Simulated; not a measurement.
## GeN (hypothetical): electronic free energy of the static lattice less the lowest against volume, fitted and tested on a withheld row

System: GeN (hypothetical), 1 Ge and 1 N in the cell, space group F-43m. From the study “Grüneisen parameters and expansion of GeN (hypothetical, F-43m)”.

Method: DFT PBEsol, scalar-relativistic, plane waves, PAW. Settings shared by all rows: cutoff 420 eV, 16×16×16 k-mesh, Methfessel-Paxton occupations, smearing width 0.15 eV. This run has no spin polarisation although its electron count is odd. Imaginary modes appear at V/V0 = 0.97, 0.985, 1, 1.015, 1.03 and 1.05, so too few stable volumes remain for a free-energy fit. In a metal soft modes also hang on the k-mesh and the smearing, which were not converged here. The cell has an odd number of electrons and the run has no spin polarisation, so it is forced to be a metal; the real compound may order or distort.

Each row is one run; the cell is scaled evenly and the fractional positions agree within 0.0002.

Results; the value marked ? is withheld (times on 4 threads of Arm Neoverse V2, shared host):

```
volume (Å³/atom)  electronic free energy of the static lattice less the lowest (meV/atom)   time
          12.804                                                                    2.952  1.5 s
          13.002                                                                        ?  1.2 s
          13.398                                                                    0.000  1.3 s
          13.596                                                                    2.689  1.1 s
           13.86                                                                    8.978  1.6 s
```

What electronic free energy of the static lattice less the lowest should the row at volume = 13.002 Å³/atom hold? Fit a suitable law to the other rows.

**Law.** Energy against volume follows the Birch–Murnaghan form, which is a polynomial in the Eulerian strain: second order (which fixes B′ at 4), a parabola in t = (V/13.398)^(−2/3) − 1. In symbols, E = c0 + c1 t + c2 t², with electronic free energy of the static lattice less the lowest in meV/atom.

**Fit.** Least squares on 4 rows gives c0 = -0.030479, c1 = -191.934 and c2 = 9422.32.

```
volume (Å³/atom)           t  computed      fit  computed − fit
          12.804    0.030694     2.952   2.9551         -0.0031
          13.398           0     0.000  -0.0305          0.0305
          13.596  -0.0097325     2.689   2.7300         -0.0410
           13.86   -0.022348     8.978   8.9644          0.0136
```

The slope vanishes at t = 0.01019, so the minimum lies at V = 13.398 × (1 + t)^(−3/2) = 13.2 Å³/atom. There B = V d²E/dV² = (4/9)(1 + t)² (d²E/dt²) / V = 104 GPa.

**Prediction.** At volume = 13.002 Å³/atom, t = 0.020203, so the law predicts -0.0623 meV/atom. The computed value is 0.042 meV/atom, 0.1043 above the prediction. The row lies between fitted rows, so this is an interpolation.

So the prediction fails: the law follows the fitted rows but not this one.

[Logs are printed without paths, hosts, clocks, repeated set-up lines and the standing remarks that a program may print on its own settings, such as how far it seeks lower states.]

[Hosts, paths, dates, database ids (printed as entryN), source tags and the programs' standing remarks are cut or masked in the printed files.]

[A step with changed settings may run another functional than the one named; its input shows which.]
